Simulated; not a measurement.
# ZrO2 (111) on Pb(111): work function and capacitance, part 3 of 6

How does ZrO2 (111) on Pb(111) act as a gate dielectric or work-function layer?

Plane-wave DFT, PBE-D3(BJ), built-in PAW (the session's first sound run).

So far, work function, upper face (eV): step 2 (the bare metal) 3.88; step 3 (7 atoms, units 1) 4.47.

## Step 7: Relaxing in the field, 7 atoms, units 1, field 0.1 V/Å

This step: plane-wave DFT, PBE-D3(BJ), built-in PAW.

Now the atoms may follow the field. A weak field makes forces of meV/Å to tens of meV/Å, so the force tolerance is set well below the usual one.

The input, input.yaml:

```yaml
crystal:
  lattice:
    - [3.5850313809, 0.0, 0.0]
    - [-1.7925156904, 3.1047282492, 0.0]
    - [0.0, 0.0, 29.6553051752]
  atoms:
    - { symbol: Pb, position: [0.0, 0.0, 0.3034870134] }
    - { symbol: Pb, position: [0.6666666667, 0.3333333333, 0.3980279642] }
    - { symbol: Pb, position: [0.3333333333, 0.6666666667, 0.4952420627] }
    - { symbol: Pb, position: [0.0, 0.0, 0.5862809603] }
    - { symbol: O, position: [0.3333333333, 0.6666666667, 0.6821701587] }
    - { symbol: Zr, position: [1.0, 0.0, 0.7100011566] }
    - { symbol: O, position: [0.6666666667, 0.3333333333, 0.7374769824] }
kpoints:
  mp_grid: { grid: [12, 12, 1] }
hamiltonian:
  xc: pbe
  dispersion: d3bj
scf:
  occupations: { method: fermi_dirac, width: 0.1 }
  convergence: { dr2_threshold: 1.0e-10 }
efield:
  axis: 3
  dipole_correction: true
  ramp_position: 0.97
  ramp_width: 0.06
  amplitude: 0.1
relax:
  f_tol: 0.001
  max_steps: 60
  constraints: [{ sites: [0, 1] }]
output:
  write_potential: true
  write_density: true
  volumetric_format: npy
```

Run with:

```bash
dft run input.yaml --threads 4 --pin off --max-ram 8192MiB --backend cpu --events-out ev --progress --plain --runs-dir out
```

Numbers of over 12 decimals in the logs are rounded to 6 here.

The program printed:

```text
[...]
Crystal: 7 atoms, lattice volume = 330.080 Å³
Basis set: ecut = 420 eV, 6321 PW (Γ), exchange–correlation on 48×48×400 points (8 copies of the dense FFT grid, shifted against one another)
Bands: 48, of which v1, the nominal top of the filled ones, is band 40 counted from 1 (39 counted from 0)
Symmetry: 6 space group operations
[...]
k-points: 19 of 144 (time reversal used)
[...]
SCF iter   1: F=—  HF=-52955.029707 eV  |F-HF|=—  |Δ(HF+E_count)|=         —  Δρ=6.82e-2  dr2=2.19e1  ethr=3.10e-3  p=0.095 e·Å  D=5.21e-2 V/Å  ΔV_dip=-1.55 eV  dr2_dipole=2.37e0  V_vac-E_F(+/−)=5.56/4.37 eV  ⟨swp⟩=7.2  Hψ=3639  notcnv=0
[...]
SCF iter  17: F=-52949.663937 eV  HF=-52949.663937 eV  |F-HF|=2.91e-11  |Δ(HF+E_count)|=  1.67e-10  Δρ=5.71e-8  dr2=1.68e-11  ethr=1.00e-12  p=0.057 e·Å  D=3.13e-2 V/Å  ΔV_dip=-0.93 eV  dr2_dipole=6.50e-13  V_vac-E_F(+/−)=5.07/3.27 eV  ⟨swp⟩=8.1  Hψ=5146  notcnv=0
[...]
SCF 1 converged in 17 iterations: F = -52949.663937 eV  dr2 = 1.68e-11
[...]
relax step   1: F+E_penalty+E_count = -52949.66393738 eV  Δ(F+E_penalty+E_count) = +0.000e0 eV  max|allowed force component| = 7.385e-2 eV/Å  Δτ_max = 0.0000 Å  (17 SCF iters, accepted)
[...]
SCF iter  10: F=-52949.664050 eV  HF=-52949.664050 eV  |F-HF|=7.28e-12  |Δ(HF+E_count)|=  2.04e-10  Δρ=3.32e-8  dr2=5.25e-12  ethr=1.00e-12  p=0.062 e·Å  D=3.41e-2 V/Å  ΔV_dip=-1.01 eV  dr2_dipole=1.99e-14  V_vac-E_F(+/−)=4.98/3.27 eV  ⟨swp⟩=7.6  Hψ=5131  notcnv=0
[...]
SCF 2 converged in 10 iterations: F = -52949.664050 eV  dr2 = 5.25e-12
relax step   2: F+E_penalty+E_count = -52949.66404994 eV  Δ(F+E_penalty+E_count) = -1.126e-4 eV  max|allowed force component| = 4.033e-2 eV/Å  Δτ_max = 0.0066 Å  (10 SCF iters, accepted)
SCF iter   1: F=—  HF=-52949.664142 eV  |F-HF|=—  |Δ(HF+E_count)|=         —  Δρ=8.87e-5  dr2=1.29e-4  ethr=2.28e-6  p=0.062 e·Å  D=3.41e-2 V/Å  ΔV_dip=-1.01 eV  dr2_dipole=4.81e-5  V_vac-E_F(+/−)=4.98/3.27 eV  ⟨swp⟩=3.5  Hψ=1351  notcnv=0  defer=5
[...]
SCF iter   9: F=-52949.664104 eV  HF=-52949.664104 eV  |F-HF|=2.18e-11  |Δ(HF+E_count)|=  2.04e-10  Δρ=3.91e-8  dr2=6.54e-12  ethr=1.00e-12  p=0.060 e·Å  D=3.31e-2 V/Å  ΔV_dip=-0.98 eV  dr2_dipole=9.24e-13  V_vac-E_F(+/−)=5.01/3.27 eV  ⟨swp⟩=7.5  Hψ=5028  notcnv=0
[...]
SCF 3 converged in 9 iterations: F = -52949.664104 eV  dr2 = 6.54e-12
relax step   3: F+E_penalty+E_count = -52949.66410415 eV  Δ(F+E_penalty+E_count) = -5.421e-5 eV  max|allowed force component| = 9.975e-4 eV/Å  Δτ_max = 0.0025 Å  (9 SCF iters, accepted)
[...]
relax step   4: F+E_penalty+E_count = -52949.66410535 eV  Δ(F+E_penalty+E_count) = -1.203e-6 eV  max|allowed force component| = 5.769e-4 eV/Å  Δτ_max = 0.0012 Å  (8 SCF iters, accepted)
SCF iter   1: F=—  HF=-52949.664124 eV  |F-HF|=—  |Δ(HF+E_count)|=         —  Δρ=9.71e-5  dr2=4.43e-5  ethr=5.65e-7  p=0.060 e·Å  D=3.31e-2 V/Å  ΔV_dip=-0.98 eV  dr2_dipole=2.02e-6  V_vac-E_F(+/−)=5.01/3.27 eV  ⟨swp⟩=2.6  Hψ=1906  notcnv=0  defer=5
[...]
SCF iter   8: F=-52949.664106 eV  HF=-52949.664106 eV  |F-HF|=1.16e-10  |Δ(HF+E_count)|=  8.73e-10  Δρ=9.60e-8  dr2=9.33e-11  ethr=1.00e-12  p=0.060 e·Å  D=3.32e-2 V/Å  ΔV_dip=-0.98 eV  dr2_dipole=1.89e-11  V_vac-E_F(+/−)=5.01/3.27 eV  ⟨swp⟩=6.6  Hψ=5709  notcnv=0
[...]
SCF 5 converged in 8 iterations: F = -52949.664106 eV  dr2 = 9.33e-11
relax step   5: F+E_penalty+E_count = -52949.66410611 eV  Δ(F+E_penalty+E_count) = -7.602e-7 eV  max|allowed force component| = 1.094e-4 eV/Å  Δτ_max = 0.0021 Å  (8 SCF iters, accepted)
[...]
SCF converged after 8 iterations
Free energy (F): -52949.664106 eV
[...]
Internal energy: -52949.580882 eV  (E = F + TS)
E sigma→0 (E₀):  -52949.622494 eV
Entropy (-TS):   -0.083224 eV (-11.889 meV/atom)
Fermi energy:    3.241009 eV
Dipole field:    D = 0.033147 V/Å  (p = 0.060465 e·Å, saw-weighted, corrected)
Work function:   not extracted (applied field tilts the vacuum); planar V_es + V_field profile in the machine report
[...]
--- Forces (eV/Å), atoms counted from 1 ---
  atom   1  Pb    -0.00000000     0.00000000     0.03876973
  atom   2  Pb     0.00000000    -0.00000000    -0.03885235
  atom   3  Pb    -0.00000000     0.00000000     0.00006917
  atom   4  Pb     0.00000000     0.00000000    -0.00000044
  atom   5  O      0.00000000     0.00000000     0.00004539
  atom   6  Zr    -0.00000000     0.00000000     0.00007542
  atom   7  O     -0.00000000    -0.00000000    -0.00010945
  max |Σ_I F_I| component: 2.52e-6 eV/Å
--- Band table (eV; the first three rows and the last of 19) ---
  k-point 0: bands = [... 36 lower, 0.6000, 2.2666, 4.4647, 4.4647, 4.5089, 5.4933, 6.5972, 7.2317, ... 4 higher]
  k-point 1: bands = [... 36 lower, 0.5934, 2.3576, 4.5240, 4.5688, 4.6040, 5.5092, 6.6519, 7.2017, ... 4 higher]
  k-point 2: bands = [... 36 lower, 0.8376, 2.5756, 4.4835, 4.7800, 4.8214, 5.1324, 5.5234, 5.8700, ... 4 higher]
  k-point 18: bands = [... 36 lower, 0.9680, 1.0288, 1.1612, 1.9162, 2.0002, 2.3243, 3.1821, 3.1859, ... 4 higher]
--- Relaxed structure (5 steps of the walk, 5 accepted, 0 SCFs on fresh bases) ---
  F+E_penalty+E_count = -52949.66410611 eV   max|allowed force component| = 1.094e-4 eV/Å
  atoms:
    - { symbol: Pb, position: [0.0, 0.0, 0.303487] }
    - { symbol: Pb, position: [0.666667, 0.333333, 0.398028] }
    - { symbol: Pb, position: [0.333333, 0.666667, 0.495227] }
    - { symbol: Pb, position: [0, 0, 0.586313] }
    - { symbol: O, position: [0.333333, 0.666667, 0.682348] }
    - { symbol: Zr, position: [1.000000, 0.0, 0.710317] }
    - { symbol: O, position: [0.666667, 0.333333, 0.737641] }
```

It took 1.8 min on 4 threads of Intel Xeon at 2.50GHz (Skylake/Cascade Lake), shared host; peak memory 0.8 GiB.

Step by step:

| step | energy less that of the first step (eV) | largest force component (eV/Å) |
| --- | --- | --- |
| 1 | 0.0000 | 0.0738 |
| 2 | -0.0001 | 0.0403 |
| 3 | -0.0002 | 0.0010 |
| 4 | -0.0002 | 0.0006 |
| 5 | -0.0002 | 0.0001 |

Forces are held to the 6 operations that the run works with; a distortion that breaks them can't arise in this run.

The relaxed structure:

```cif
data_structure
_symmetry_space_group_name_H-M 'P 1'
_symmetry_Int_Tables_number 1
_cell_length_a 3.5850
_cell_length_b 3.5850
_cell_length_c 29.6553
_cell_angle_alpha 90.000
_cell_angle_beta 90.000
_cell_angle_gamma 120.000
_cell_volume 330.08
loop_
_atom_site_label
_atom_site_type_symbol
_atom_site_fract_x
_atom_site_fract_y
_atom_site_fract_z
_atom_site_occupancy
Pb1 Pb 0.00000 0.00000 0.30349 1
Pb2 Pb 0.66667 0.33333 0.39803 1
Pb3 Pb 0.33333 0.66667 0.49523 1
Pb4 Pb 0.00000 0.00000 0.58631 1
O5 O 0.33333 0.66667 0.68235 1
Zr6 Zr 0.00000 0.00000 0.71032 1
O7 O 0.66667 0.33333 0.73764 1
```

This step gave:

| Quantity | Value |
| --- | --- |
| energy at zero smearing | -52949.6225 eV |
| dipole along the normal | 0.06047 e·Å |

The relaxation took 5 steps and lowered the energy by 1.7e-4 eV; the largest force on the free atoms ends at 1.1e-4 eV/Å.

The dipole is 0.0605 e·Å.

## Step 8: Field on, atoms free, 7 atoms, units 1, field -0.1 V/Å

The opposite sign, again from the field-free geometry; the difference of the two cancels what relaxes without a field.

Changes to input.yaml since step 7:

```diff
@@ -26,3 +26,3 @@
   ramp_width: 0.06
-  amplitude: 0.1
+  amplitude: -0.1
 relax:
```

The program printed:

```text
[...]
Crystal: 7 atoms, lattice volume = 330.080 Å³
Basis set: ecut = 420 eV, 6321 PW (Γ), exchange–correlation on 48×48×400 points (8 copies of the dense FFT grid, shifted against one another)
Bands: 48, of which v1, the nominal top of the filled ones, is band 40 counted from 1 (39 counted from 0)
Symmetry: 6 space group operations
[...]
k-points: 19 of 144 (time reversal used)
[...]
SCF iter   1: F=—  HF=-52955.016689 eV  |F-HF|=—  |Δ(HF+E_count)|=         —  Δρ=6.80e-2  dr2=2.19e1  ethr=3.10e-3  p=-0.095 e·Å  D=-5.22e-2 V/Å  ΔV_dip=1.55 eV  dr2_dipole=2.35e0  V_vac-E_F(+/−)=4.44/5.62 eV  ⟨swp⟩=7.2  Hψ=3633  notcnv=0
[...]
SCF iter  16: F=-52949.670929 eV  HF=-52949.670929 eV  |F-HF|=7.28e-12  |Δ(HF+E_count)|=  8.73e-11  Δρ=1.03e-7  dr2=4.80e-11  ethr=1.00e-12  p=-0.127 e·Å  D=-6.96e-2 V/Å  ΔV_dip=2.06 eV  dr2_dipole=3.60e-13  V_vac-E_F(+/−)=3.81/4.48 eV  ⟨swp⟩=6.4  Hψ=5609  notcnv=0
[...]
SCF 1 converged in 16 iterations: F = -52949.670929 eV  dr2 = 4.80e-11
[...]
relax step   1: F+E_penalty+E_count = -52949.67092944 eV  Δ(F+E_penalty+E_count) = +0.000e0 eV  max|allowed force component| = 7.277e-2 eV/Å  Δτ_max = 0.0000 Å  (16 SCF iters, accepted)
[...]
SCF iter   9: F=-52949.671039 eV  HF=-52949.671039 eV  |F-HF|=2.55e-10  |Δ(HF+E_count)|=   2.62e-9  Δρ=1.03e-7  dr2=5.67e-11  ethr=1.00e-12  p=-0.132 e·Å  D=-7.23e-2 V/Å  ΔV_dip=2.15 eV  dr2_dipole=1.08e-11  V_vac-E_F(+/−)=3.89/4.48 eV  ⟨swp⟩=6.4  Hψ=5514  notcnv=0
[...]
SCF 2 converged in 9 iterations: F = -52949.671039 eV  dr2 = 5.67e-11
relax step   2: F+E_penalty+E_count = -52949.67103934 eV  Δ(F+E_penalty+E_count) = -1.099e-4 eV  max|allowed force component| = 4.002e-2 eV/Å  Δτ_max = 0.0039 Å  (9 SCF iters, accepted)
SCF iter   1: F=—  HF=-52949.671117 eV  |F-HF|=—  |Δ(HF+E_count)|=         —  Δρ=6.58e-5  dr2=1.04e-4  ethr=1.69e-6  p=-0.132 e·Å  D=-7.23e-2 V/Å  ΔV_dip=2.15 eV  dr2_dipole=5.54e-5  V_vac-E_F(+/−)=3.89/4.48 eV  ⟨swp⟩=3.3  Hψ=1357  notcnv=0  defer=3
[...]
SCF iter   8: F=-52949.671091 eV  HF=-52949.671091 eV  |F-HF|=2.26e-10  |Δ(HF+E_count)|=   6.21e-9  Δρ=1.10e-7  dr2=9.27e-11  ethr=1.00e-12  p=-0.130 e·Å  D=-7.14e-2 V/Å  ΔV_dip=2.12 eV  dr2_dipole=2.71e-11  V_vac-E_F(+/−)=3.86/4.48 eV  ⟨swp⟩=7.1  Hψ=5973  notcnv=0
[...]
SCF 3 converged in 8 iterations: F = -52949.671091 eV  dr2 = 9.27e-11
relax step   3: F+E_penalty+E_count = -52949.67109100 eV  Δ(F+E_penalty+E_count) = -5.167e-5 eV  max|allowed force component| = 3.668e-4 eV/Å  Δτ_max = 0.0016 Å  (8 SCF iters, accepted)
[...]
SCF converged after 8 iterations
Free energy (F): -52949.671091 eV
[...]
Internal energy: -52949.586859 eV  (E = F + TS)
E sigma→0 (E₀):  -52949.628975 eV
Entropy (-TS):   -0.084232 eV (-12.033 meV/atom)
Fermi energy:    3.228904 eV
Dipole field:    D = -0.071374 V/Å  (p = -0.130195 e·Å, saw-weighted, corrected)
Work function:   not extracted (applied field tilts the vacuum); planar V_es + V_field profile in the machine report
[...]
--- Forces (eV/Å), atoms counted from 1 ---
  atom   1  Pb    -0.00000000     0.00000000     0.03534405
  atom   2  Pb     0.00000000    -0.00000000    -0.03569755
  atom   3  Pb    -0.00000000     0.00000000     0.00033508
  atom   4  Pb     0.00000000    -0.00000000     0.00011446
  atom   5  O      0.00000000     0.00000000    -0.00036681
  atom   6  Zr    -0.00000000     0.00000000     0.00002372
  atom   7  O     -0.00000000     0.00000000     0.00024595
  max |Σ_I F_I| component: 1.09e-6 eV/Å
--- Band table (eV; the first three rows and the last of 19) ---
  k-point 0: bands = [... 36 lower, 0.5611, 2.2644, 4.4302, 4.4302, 4.5040, 5.4982, 6.8431, 7.0675, ... 4 higher]
  k-point 1: bands = [... 36 lower, 0.5756, 2.3552, 4.4999, 4.5343, 4.5886, 5.5089, 6.9004, 7.0393, ... 4 higher]
  k-point 2: bands = [... 36 lower, 0.8251, 2.5724, 4.4758, 4.7480, 4.7869, 5.1075, 5.5081, 5.8923, ... 4 higher]
  k-point 18: bands = [... 36 lower, 0.9544, 1.0179, 1.1486, 1.9057, 1.9887, 2.3073, 3.1740, 3.1746, ... 4 higher]
--- Relaxed structure (3 steps of the walk, 3 accepted, 0 SCFs on fresh bases) ---
  F+E_penalty+E_count = -52949.67109100 eV   max|allowed force component| = 3.668e-4 eV/Å
  atoms:
    - { symbol: Pb, position: [0.0, 0.0, 0.303487] }
    - { symbol: Pb, position: [0.666667, 0.333333, 0.398028] }
    - { symbol: Pb, position: [0.333333, 0.666667, 0.495278] }
    - { symbol: Pb, position: [0, 0, 0.586304] }
    - { symbol: O, position: [0.333333, 0.666667, 0.682225] }
    - { symbol: Zr, position: [1.000000, 0.0, 0.709916] }
    - { symbol: O, position: [0.666667, 0.333333, 0.737549] }
```

The job ended after 74 s (4 threads; peak memory 0.79 GiB).

Hardly anything moved in the relaxation; the energy changed by under 0.2 meV an atom.

Numbers from this step:

* energy at zero smearing: -52949.6290 eV
* dipole along the normal: -0.1302 e·Å

The relaxation took 3 steps and lowered the energy by 1.6e-4 eV; the largest force on the free atoms ends at 3.7e-4 eV/Å.

The dipole is -0.130 e·Å.

## Step 9: Response with the atoms relaxed, 7 atoms, units 1

This step: plane-wave DFT, PBE-D3(BJ), built-in PAW; a film on a metal in a field, atoms relaxed.

The two relaxed runs give the static response.

Numbers from this step:

- equivalent conductor thickness p/(ε₀AE): 15.50 Å
- vacuum-equivalent thickness: -0.8362 Å
- film thickness: 4.485 Å

Local field over the applied field, running mean. From the potentials at -0.1 and 0.1 V/Å; running mean over 2.804 and then 2.927 Å. Table of local field over applied field by z:

| z (Å) | local field over applied field |
| --- | --- |
| 5 | 0.942 |
| 6 | 0.808 |
| 7 | 0.575 |
| 8 | 0.304 |
| 9 | 0.104 |
| 10 | 0.0105 |
| 11 | -0.0126 |
| 12 | -0.0136 |
| 13 | 0.00428 |
| 14 | 0.0217 |
| 15 | 0.0251 |
| 16 | -1.6e-4 |
| 17 | 0.0289 |
| 18 | 0.146 |
| 19 | 0.0983 |
| 20 | -0.0433 |
| 21 | -0.179 |
| 22 | 0.171 |
| 23 | 0.599 |
| 24 | 0.943 |
| 25 | 0.990 |

From the metal's top layer to the film's top atom it is 4.5 Å, gap included. Seen from far outside, the potential is that of a bare conductor whose surface lies 0.84 Å over the top atom: the vacuum-equivalent thickness, -0.84 Å.

[end of part 3 of 6]

[Logs are printed without paths, hosts, clocks, repeated set-up lines and the standing remarks that a program may print on its own settings, such as how far it seeks lower states.]

[Hosts, paths, dates, database ids (printed as entryN), source tags and the programs' standing remarks are cut or masked in the printed files.]

[Maps of the electrostatic potential energy from the program leave out the sawtooth potential of an applied field or a dipole correction, so their vacuum need not be flat; planar profiles and work functions include it.]
